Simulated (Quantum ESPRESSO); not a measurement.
# puckered SnS, 1 layer: a series in strain along the first axis, part 2 of 6

Aim: how the results for puckered SnS, 1 layer change with strain along the first axis.

Quantum ESPRESSO 7.5; plane-wave DFT, PBE, GBRV ultrasoft pseudopotentials.

So far. Step 2 (Relaxing cell and ions of the reference):  The last row is no step: it is a fresh SCF in the final cell with a new plane-wave basis, +23 meV from the row before, a sign that the cell is biased by the basis (Pulay stress).

## (3) Relaxing the ions, -4 %

File m0.relax.in:

```
&control
  prefix = 'm0.relax'
  outdir = './out'
  pseudo_dir = './pseudo'
  nstep = 40
  forc_conv_thr = 0.0003
  calculation = 'relax'
  tstress = .true.
/
&system
  ibrav = 0
  nat = 4
  ntyp = 2
  ecutwfc = 50
  ecutrho = 250
  occupations = 'smearing'
  smearing = 'fd'
  degauss = 0.002
/
&electrons
  conv_thr = 1e-09
  mixing_beta = 0.4
  electron_maxstep = 120
  mixing_mode = 'plain'
/
&ions
/
ATOMIC_SPECIES
  Sn  118.7100  sn_pbe_v1.4.uspp.F.UPF
  S   32.0600  s_pbe_v1.4.uspp.F.UPF
CELL_PARAMETERS angstrom
  4.03811104224000 0.00000000000000 0.00000000000000
  0.00000000000000 4.04674620600000 0.00000000000000
  0.00000000000000 0.00000000000000 17.63760000000000
ATOMIC_POSITIONS crystal
  Sn  0.032223951400 0.000000000000 0.417620261500
  S   0.467776048600 0.500000000000 0.436210213000
  S   0.967776048600 0.000000000000 0.563789787000
  Sn  0.532223951400 0.500000000000 0.582379738500
K_POINTS automatic
  8 8 1 0 0 0
```

The run is started by

```sh
OMP_NUM_THREADS=1 mpirun -n 4 pw.x -nk 4 -in m0.relax.in > m0.relax.out
```

The program printed:

```text
[banner, memory and clock lines left out]
Program PWSCF v.7.5 starts
[citation notice left out]

[...]
Message from routine setup:
[...]
bravais-lattice index     =            0
     lattice parameter (alat)  =       7.6309  a.u.
     unit-cell volume          =    1945.0032 (a.u.)^3
     number of atoms/cell      =            4
     number of atomic types    =            2
     number of electrons       =        40.00
     number of Kohn-Sham states=           24
     kinetic-energy cutoff     =      50.0000  Ry
     charge density cutoff     =     250.0000  Ry
     scf convergence threshold =      1.0E-09
     mixing beta               =       0.4000
     number of iterations used =            8  plain     mixing
     energy convergence thresh.=      1.0E-04
     force convergence thresh. =      3.0E-04
     Exchange-correlation=  SLA  PW   PBX  PBC
                           (   1   4   3   4   0   0   0)
     nstep                     =           40

[...]
PseudoPot. # 1 for Sn read from file:
     ./pseudo/sn_pbe_v1.4.uspp.F.UPF
     Pseudo is Ultrasoft + core correction, Zval = 14.0
     Generated by new atomic code, or converted to UPF format
     Using radial grid of  891 points,  6 beta functions with:
                l(1) =   0
                l(2) =   0
                l(3) =   1
                l(4) =   1
                l(5) =   2
                l(6) =   2
     Q(r) pseudized with  8 coefficients,  rinner =    1.350   1.350   1.350
                                                       1.350   1.350

     PseudoPot. # 2 for S  read from file:
     ./pseudo/s_pbe_v1.4.uspp.F.UPF
     Pseudo is Ultrasoft + core correction, Zval =  6.0
     Generated by new atomic code, or converted to UPF format
     Using radial grid of  907 points,  6 beta functions with:
                l(1) =   0
                l(2) =   0
                l(3) =   1
                l(4) =   1
                l(5) =   2
                l(6) =   2
     Q(r) pseudized with  8 coefficients,  rinner =    1.300   1.300   1.300
                                                       1.300   1.300

     atomic species   valence    mass     pseudopotential
     Sn               14.00   118.71000     Sn( 1.00)
     S                 6.00    32.06000     S ( 1.00)

      4 Sym. Ops. (no inversion) found ( 2 have fractional translation)

[...]
number of k points=    25  Fermi-Dirac smearing, width (Ry)=  0.0020
[...]
Dense  grid:   129743 G-vectors     FFT dimensions: (  40,  40, 180)

     Smooth grid:    92867 G-vectors     FFT dimensions: (  36,  36, 160)

     Check: negative core charge=   -0.000002

     Initial potential from superposition of free atoms

     starting charge      37.9998, renormalised to      40.0000

     negative rho (up, down):  2.770E-04 0.000E+00
     Starting wfcs are   26 randomized atomic wfcs

     per-process dynamical memory:   114.1 Mb

     Self-consistent Calculation

     iteration #  1     ecut=    50.00 Ry     beta= 0.40
     Davidson diagonalization with overlap
     ethr =  1.00E-02,  avg # of iterations =  3.5

     negative rho (up, down):  9.806E-05 0.000E+00

     total energy              =    -366.58106326 Ry
     estimated scf accuracy    <       1.30298094 Ry

     iteration #  2     ecut=    50.00 Ry     beta= 0.40
[...]
negative rho (up, down):  1.886E-04 0.000E+00

[...]
total energy              =    -366.77474845 Ry
     estimated scf accuracy    <       0.10410373 Ry

     iteration #  3     ecut=    50.00 Ry     beta= 0.40
[...]
negative rho (up, down):  2.632E-04 0.000E+00

[...]
total energy              =    -366.79785297 Ry
     estimated scf accuracy    <       0.01117156 Ry

     iteration #  4     ecut=    50.00 Ry     beta= 0.40
[...]
negative rho (up, down):  3.177E-04 0.000E+00

[...]
total energy              =    -366.79925114 Ry
     estimated scf accuracy    <       0.00181638 Ry

     iteration #  5     ecut=    50.00 Ry     beta= 0.40
[...]
c_bands:  1 eigenvalues not converged
[...]
negative rho (up, down):  3.651E-04 0.000E+00

[...]
total energy              =    -366.79944158 Ry
     estimated scf accuracy    <       0.00034025 Ry

     iteration #  6     ecut=    50.00 Ry     beta= 0.40
[...]
negative rho (up, down):  3.741E-04 0.000E+00

[...]
total energy              =    -366.79952008 Ry
     estimated scf accuracy    <       0.00001275 Ry

[...]
iteration # 10     ecut=    50.00 Ry     beta= 0.40
[...]
negative rho (up, down):  3.867E-04 0.000E+00

[...]
total energy              =    -366.79953139 Ry
     estimated scf accuracy    <       0.00000002 Ry

     iteration # 11     ecut=    50.00 Ry     beta= 0.40
[...]
negative rho (up, down):  3.872E-04 0.000E+00

[...]
total energy              =    -366.79953140 Ry
     estimated scf accuracy    <       0.00000003 Ry

     iteration # 12     ecut=    50.00 Ry     beta= 0.40
[...]
negative rho (up, down):  3.875E-04 0.000E+00

[...]
total energy              =    -366.79953140 Ry
     estimated scf accuracy    <          3.3E-09 Ry

     iteration # 13     ecut=    50.00 Ry     beta= 0.40
[...]
negative rho (up, down):  3.879E-04 0.000E+00

[...]
End of self-consistent calculation

          k = 0.0000 0.0000 0.0000 ( 11635 PWs)   bands (ev):

   -21.2851 -21.2760 -21.2647 -21.2643 -21.2583 -21.2304 -21.2132 -21.2107
   -21.1959 -21.1949 -13.9045 -12.3312  -6.5524  -4.4872  -4.1362  -3.7236
    -3.4546  -2.3677  -2.0796  -0.3196   1.0952   3.2066   3.3137   4.1994

          k = 0.0000 0.1247 0.0000 ( 11627 PWs)   bands (ev):

   -21.2818 -21.2736 -21.2667 -21.2652 -21.2578 -21.2304 -21.2135 -21.2091
   -21.1976 -21.1946 -13.8109 -12.3124  -6.8668  -4.9888  -4.1505  -3.5135
    -3.3039  -2.0685  -1.7663  -0.4297   1.2341   3.3307   3.4925   3.6986

[...]
the Fermi energy is     0.4923 ev

!    total energy              =    -366.79953140 Ry
     estimated scf accuracy    <          9.7E-10 Ry
     smearing contrib. (-TS)   =      -0.00000000 Ry
     internal energy E=F+TS    =    -366.79953140 Ry

     The total energy is F=E-TS. E is the sum of the following terms:
     one-electron contribution =   -1104.82968461 Ry
     hartree contribution      =     565.39300739 Ry
     xc contribution           =    -102.87061060 Ry
     ewald contribution        =     275.50775642 Ry

     convergence has been achieved in  13 iterations

     negative rho (up, down):  3.879E-04 0.000E+00

     Forces acting on atoms (cartesian axes, Ry/au):

     atom    1 type  1   force =    -0.00707535    0.00000000   -0.00720731
     atom    2 type  2   force =     0.00707535    0.00000000    0.00034986
     atom    3 type  2   force =     0.00707535    0.00000000   -0.00034986
     atom    4 type  1   force =    -0.00707535    0.00000000    0.00720731

     Total force =     0.017446     Total SCF correction =     0.000157

     Computing stress (Cartesian axis) and pressure

     negative rho (up, down):  3.879E-04 0.000E+00
          total   stress  (Ry/bohr**3)                   (kbar)     P=        6.46
   0.00008240   0.00000000   0.00000000           12.12        0.00        0.00
   0.00000000   0.00005983   0.00000000            0.00        8.80        0.00
   0.00000000   0.00000000  -0.00001050            0.00        0.00       -1.54

     BFGS Geometry Optimization
     Energy error            =      3.0E-04 Ry
     Gradient error          =      7.2E-03 Ry/Bohr

     number of scf cycles    =   1
     number of bfgs steps    =   0

     energy             new  =    -366.7995314018 Ry

     new trust radius        =       0.0100997979 bohr
     new conv_thr            =       0.0000000010 Ry

ATOMIC_POSITIONS (crystal)
Sn               0.0312967567        0.0000000000        0.4174040221
S                0.4687032433        0.5000000000        0.4362207096
S                0.9687032433        0.0000000000        0.5637792904
Sn               0.5312967567        0.5000000000        0.5825959779

[...]
NEW-OLD atomic charge density approx. for the potential

     Check: negative core charge=   -0.000002

     negative rho (up, down):  3.859E-04 0.000E+00

     per-process dynamical memory:   119.0 Mb

[...]
!    total energy              =    -366.79981823 Ry
[...]
Total force =     0.015517     Total SCF correction =     0.000014
[...]
number of bfgs steps    =   1
[...]
energy             new  =    -366.7998182327 Ry
[...]
WARNING: bfgs curvature condition failed, Theta= 0.901
     new trust radius        =       0.0111097777 bohr
[...]
!    total energy              =    -366.80010103 Ry
[...]
Total force =     0.013624     Total SCF correction =     0.000011
[...]
number of bfgs steps    =   2
[...]
energy             new  =    -366.8001010318 Ry
[...]
new trust radius        =       0.0166646665 bohr
[...]
!    total energy              =    -366.80046442 Ry
[...]
Total force =     0.011098     Total SCF correction =     0.000010
[...]
number of bfgs steps    =   3
[...]
energy             new  =    -366.8004644154 Ry
[...]
new trust radius        =       0.0249969997 bohr
[...]
!    total energy              =    -366.80088261 Ry
[...]
Total force =     0.008127     Total SCF correction =     0.000008
[...]
number of bfgs steps    =   4
[...]
energy             new  =    -366.8008826071 Ry
[...]
new trust radius        =       0.0374954996 bohr
[...]
!    total energy              =    -366.80126603 Ry
[...]
Total force =     0.006093     Total SCF correction =     0.000017
[...]
number of bfgs steps    =   5
[...]
energy             new  =    -366.8012660312 Ry
[...]
new trust radius        =       0.0317115640 bohr
[...]
!    total energy              =    -366.80142767 Ry
[...]
Total force =     0.006086     Total SCF correction =     0.000009
[...]
number of bfgs steps    =   6
[...]
energy             new  =    -366.8014276739 Ry
[...]
new trust radius        =       0.0192193197 bohr
[...]
!    total energy              =    -366.80149447 Ry
[...]
Total force =     0.005477     Total SCF correction =     0.000013
[...]
number of bfgs steps    =   7
[...]
energy             new  =    -366.8014944687 Ry
[...]
new trust radius        =       0.0211412517 bohr
[...]
Self-consistent Calculation

     iteration #  1     ecut=    50.00 Ry     beta= 0.40
     Davidson diagonalization with overlap
     ethr =  1.00E-06,  avg # of iterations =  7.6

     Threshold (ethr) on eigenvalues was too large:
     Diagonalizing with lowered threshold

     Davidson diagonalization with overlap
     ethr =  9.59E-08,  avg # of iterations =  4.8

     negative rho (up, down):  3.581E-04 0.000E+00

     total energy              =    -366.80155063 Ry
     estimated scf accuracy    <       0.00004507 Ry

[...]
iteration # 11     ecut=    50.00 Ry     beta= 0.40
[...]
negative rho (up, down):  3.586E-04 0.000E+00

[...]
End of self-consistent calculation

          k = 0.0000 0.0000 0.0000 ( 11635 PWs)   bands (ev):

   -21.2899 -21.2845 -21.2654 -21.2605 -21.2512 -21.2233 -21.2171 -21.2163
   -21.2032 -21.2027 -13.7334 -12.1337  -6.5767  -4.3234  -4.1747  -3.5096
    -3.4376  -2.1036  -2.0305  -0.2517   1.0593   3.2278   3.6567   4.3182

          k = 0.0000 0.1247 0.0000 ( 11627 PWs)   bands (ev):

   -21.2871 -21.2822 -21.2671 -21.2631 -21.2487 -21.2232 -21.2174 -21.2151
   -21.2044 -21.2025 -13.6417 -12.1198  -6.8488  -4.8844  -4.0672  -3.3400
    -3.2663  -1.9580  -1.6105  -0.3869   1.2229   3.2350   3.7440   3.8968

[...]
-2.3946  -1.7146  -1.0212  -0.2250   1.3419   2.3295
```

Wall time 11 min (4 MPI ranks of Arm Neoverse V1, shared host); peak memory 0.94 GiB; 44 min of CPU time.

Relaxation path:

```
step  energy less that of the first step (eV)  largest force (eV/Å)
   1                                   0.0000                0.2597
   2                                  -0.0039                0.2273
   3                                  -0.0078                0.1955
   4                                  -0.0127                0.1520
   5                                  -0.0184                0.1116
   6                                  -0.0236                0.0969
   7                                  -0.0258                0.0879
   8                                  -0.0267                0.0715
   9                                  -0.0275                0.0527
  10                                  -0.0279                0.0255
  11                                  -0.0279                0.0100
  12                                  -0.0280                0.0061
```

The atoms that moved most (Å):

| atom | dx | dy | dz | length |
| --- | --- | --- | --- | --- |
| Sn1 | -0.073 | 0.000 | -0.044 | 0.085 |
| Sn4 | -0.073 | 0.000 | 0.044 | 0.085 |
| S2 | 0.073 | 0.000 | 0.035 | 0.081 |
| S3 | 0.073 | 0.000 | -0.035 | 0.081 |

The relaxation lowers the energy by 7 meV an atom.

Numbers from this step:

| Quantity | Value |
| --- | --- |
| free energy | -4990.5898 eV |
| Fermi energy | 0.5077 eV |

## (4) SCF with pw.x, -4 %

The self-consistent run of this member.

File m0.scf.in:

```
&control
  prefix = 'm0.scf'
  outdir = './out'
  pseudo_dir = './pseudo'
  calculation = 'scf'
  tprnfor = .true.
/
&system
  ibrav = 0
  nat = 4
  ntyp = 2
  ecutwfc = 40
  ecutrho = 200
  occupations = 'smearing'
  smearing = 'fd'
  degauss = 0.002
  nbnd = 24
/
&electrons
  conv_thr = 1e-09
  mixing_beta = 0.4
  electron_maxstep = 120
  mixing_mode = 'plain'
/
ATOMIC_SPECIES
  Sn  118.7100  sn_pbe_v1.4.uspp.F.UPF
  S   32.0600  s_pbe_v1.4.uspp.F.UPF
CELL_PARAMETERS angstrom
  4.03811104224000 0.00000000000000 0.00000000000000
  0.00000000000000 4.04674620600000 0.00000000000000
  0.00000000000000 0.00000000000000 17.63760000000000
ATOMIC_POSITIONS crystal
  Sn  0.014247588500 0.000000000000 0.415143336000
  S   0.485752411500 0.500000000000 0.438189949700
  S   0.985752411500 0.000000000000 0.561810050300
  Sn  0.514247588500 0.500000000000 0.584856664000
K_POINTS automatic
  8 8 1 0 0 0
```

The run is started by

```sh
OMP_NUM_THREADS=1 mpirun -n 4 pw.x -nk 4 -in m0.scf.in > m0.scf.out
```

The program printed:

```text
[banner, memory and clock lines left out]
Program PWSCF v.7.5 starts
[citation notice left out]

[...]
Message from routine setup:
[...]
bravais-lattice index     =            0
     lattice parameter (alat)  =       7.6309  a.u.
     unit-cell volume          =    1945.0032 (a.u.)^3
     number of atoms/cell      =            4
     number of atomic types    =            2
     number of electrons       =        40.00
     number of Kohn-Sham states=           24
     kinetic-energy cutoff     =      40.0000  Ry
     charge density cutoff     =     200.0000  Ry
     scf convergence threshold =      1.0E-09
     mixing beta               =       0.4000
     number of iterations used =            8  plain     mixing
     Exchange-correlation=  SLA  PW   PBX  PBC
                           (   1   4   3   4   0   0   0)

[...]
PseudoPot. # 1 for Sn read from file:
     ./pseudo/sn_pbe_v1.4.uspp.F.UPF
     Pseudo is Ultrasoft + core correction, Zval = 14.0
     Generated by new atomic code, or converted to UPF format
     Using radial grid of  891 points,  6 beta functions with:
                l(1) =   0
                l(2) =   0
                l(3) =   1
                l(4) =   1
                l(5) =   2
                l(6) =   2
     Q(r) pseudized with  8 coefficients,  rinner =    1.350   1.350   1.350
                                                       1.350   1.350

     PseudoPot. # 2 for S  read from file:
     ./pseudo/s_pbe_v1.4.uspp.F.UPF
     Pseudo is Ultrasoft + core correction, Zval =  6.0
     Generated by new atomic code, or converted to UPF format
     Using radial grid of  907 points,  6 beta functions with:
                l(1) =   0
                l(2) =   0
                l(3) =   1
                l(4) =   1
                l(5) =   2
                l(6) =   2
     Q(r) pseudized with  8 coefficients,  rinner =    1.300   1.300   1.300
                                                       1.300   1.300

     atomic species   valence    mass     pseudopotential
     Sn               14.00   118.71000     Sn( 1.00)
     S                 6.00    32.06000     S ( 1.00)

      4 Sym. Ops. (no inversion) found ( 2 have fractional translation)

[...]
number of k points=    25  Fermi-Dirac smearing, width (Ry)=  0.0020
[...]
Dense  grid:    92867 G-vectors     FFT dimensions: (  36,  36, 160)

     Smooth grid:    66551 G-vectors     FFT dimensions: (  32,  32, 135)

     Initial potential from superposition of free atoms

     starting charge      37.9998, renormalised to      40.0000

     negative rho (up, down):  2.711E-04 0.000E+00
     Starting wfcs are   26 randomized atomic wfcs

     per-process dynamical memory:    83.6 Mb

     Self-consistent Calculation

     iteration #  1     ecut=    40.00 Ry     beta= 0.40
     Davidson diagonalization with overlap
     ethr =  1.00E-02,  avg # of iterations =  3.4

     negative rho (up, down):  3.721E-05 0.000E+00

     total energy              =    -366.61626016 Ry
     estimated scf accuracy    <       1.29499683 Ry

     iteration #  2     ecut=    40.00 Ry     beta= 0.40
[...]
negative rho (up, down):  7.360E-06 0.000E+00

[...]
total energy              =    -366.75334418 Ry
     estimated scf accuracy    <       0.11297162 Ry

     iteration #  3     ecut=    40.00 Ry     beta= 0.40
[...]
negative rho (up, down):  7.145E-06 0.000E+00

[...]
total energy              =    -366.78613641 Ry
     estimated scf accuracy    <       0.00947695 Ry

     iteration #  4     ecut=    40.00 Ry     beta= 0.40
[...]
c_bands:  1 eigenvalues not converged
[...]
negative rho (up, down):  2.902E-05 0.000E+00

[...]
total energy              =    -366.78859759 Ry
     estimated scf accuracy    <       0.00134362 Ry

     iteration #  5     ecut=    40.00 Ry     beta= 0.40
[...]
c_bands:  1 eigenvalues not converged
[...]
negative rho (up, down):  4.003E-05 0.000E+00

[...]
total energy              =    -366.78888380 Ry
     estimated scf accuracy    <       0.00009745 Ry

     iteration #  6     ecut=    40.00 Ry     beta= 0.40
[...]
negative rho (up, down):  3.973E-05 0.000E+00

[...]
total energy              =    -366.78891708 Ry
     estimated scf accuracy    <       0.00001659 Ry

[...]
iteration # 10     ecut=    40.00 Ry     beta= 0.40
[...]
negative rho (up, down):  4.869E-05 0.000E+00

[...]
total energy              =    -366.78892389 Ry
     estimated scf accuracy    <          7.1E-09 Ry

     iteration # 11     ecut=    40.00 Ry     beta= 0.40
[...]
negative rho (up, down):  4.924E-05 0.000E+00

[...]
total energy              =    -366.78892390 Ry
     estimated scf accuracy    <       0.00000001 Ry

     iteration # 12     ecut=    40.00 Ry     beta= 0.40
[...]
negative rho (up, down):  4.956E-05 0.000E+00

[...]
total energy              =    -366.78892389 Ry
     estimated scf accuracy    <          1.1E-09 Ry

     iteration # 13     ecut=    40.00 Ry     beta= 0.40
[...]
negative rho (up, down):  5.007E-05 0.000E+00

[...]
End of self-consistent calculation

          k = 0.0000 0.0000 0.0000 (  8319 PWs)   bands (ev):

   -21.2791 -21.2740 -21.2558 -21.2506 -21.2402 -21.2118 -21.2058 -21.2049
   -21.1908 -21.1903 -13.7609 -12.1379  -6.6058  -4.3258  -4.1808  -3.5313
    -3.4615  -2.1049  -2.0343  -0.2576   1.0770   3.2692   3.6432   4.4593

          k = 0.0000 0.1247 0.0000 (  8311 PWs)   bands (ev):

   -21.2764 -21.2717 -21.2574 -21.2529 -21.2377 -21.2115 -21.2060 -21.2038
   -21.1924 -21.1904 -13.6689 -12.1252  -6.8753  -4.8853  -4.0751  -3.3627
    -3.2898  -1.9621  -1.6120  -0.3934   1.2408   3.2557   3.7591   4.0633

[...]
the Fermi energy is     0.4175 ev

!    total energy              =    -366.78892390 Ry
     estimated scf accuracy    <          7.0E-11 Ry
     smearing contrib. (-TS)   =      -0.00000000 Ry
     internal energy E=F+TS    =    -366.78892390 Ry

     The total energy is F=E-TS. E is the sum of the following terms:
     one-electron contribution =   -1093.62900728 Ry
     hartree contribution      =     559.84261121 Ry
     xc contribution           =    -102.83063640 Ry
     ewald contribution        =     269.82810858 Ry

     convergence has been achieved in  13 iterations

     negative rho (up, down):  5.007E-05 0.000E+00

     Forces acting on atoms (cartesian axes, Ry/au):

     atom    1 type  1   force =    -0.00007596    0.00000000    0.00016064
     atom    2 type  2   force =     0.00007596    0.00000000   -0.00018688
     atom    3 type  2   force =     0.00007596    0.00000000    0.00018688
     atom    4 type  1   force =    -0.00007596    0.00000000   -0.00016064

     Total force =     0.000380     Total SCF correction =     0.000047
     SCF correction compared to forces is large: reduce conv_thr to get better values

[...]
```

It took 41 s on 4 MPI ranks; peak memory 0.71 GiB; 2.7 min of CPU time.

Numbers from this step:

```
free energy                          : -4990.4175 eV
Fermi energy                         : 0.4175 eV
valence top, on the run's zero       : -0.2207 eV
conduction bottom, on the run's zero : 1.077 eV
gap by band count                    : 1.298 eV
```

(Continued in part 3 of 6.)

[Logs are printed without paths, hosts, clocks, repeated set-up lines and the standing remarks that a program may print on its own settings, such as how far it seeks lower states.]

[Hosts, paths, dates, database ids (printed as entryN), source tags and the programs' standing remarks are cut or masked in the printed files.]

[Maps of the electrostatic potential energy from the unnamed code leave out the sawtooth potential of an applied field or a dipole correction, so their vacuum need not be flat; planar profiles and work functions include it.]
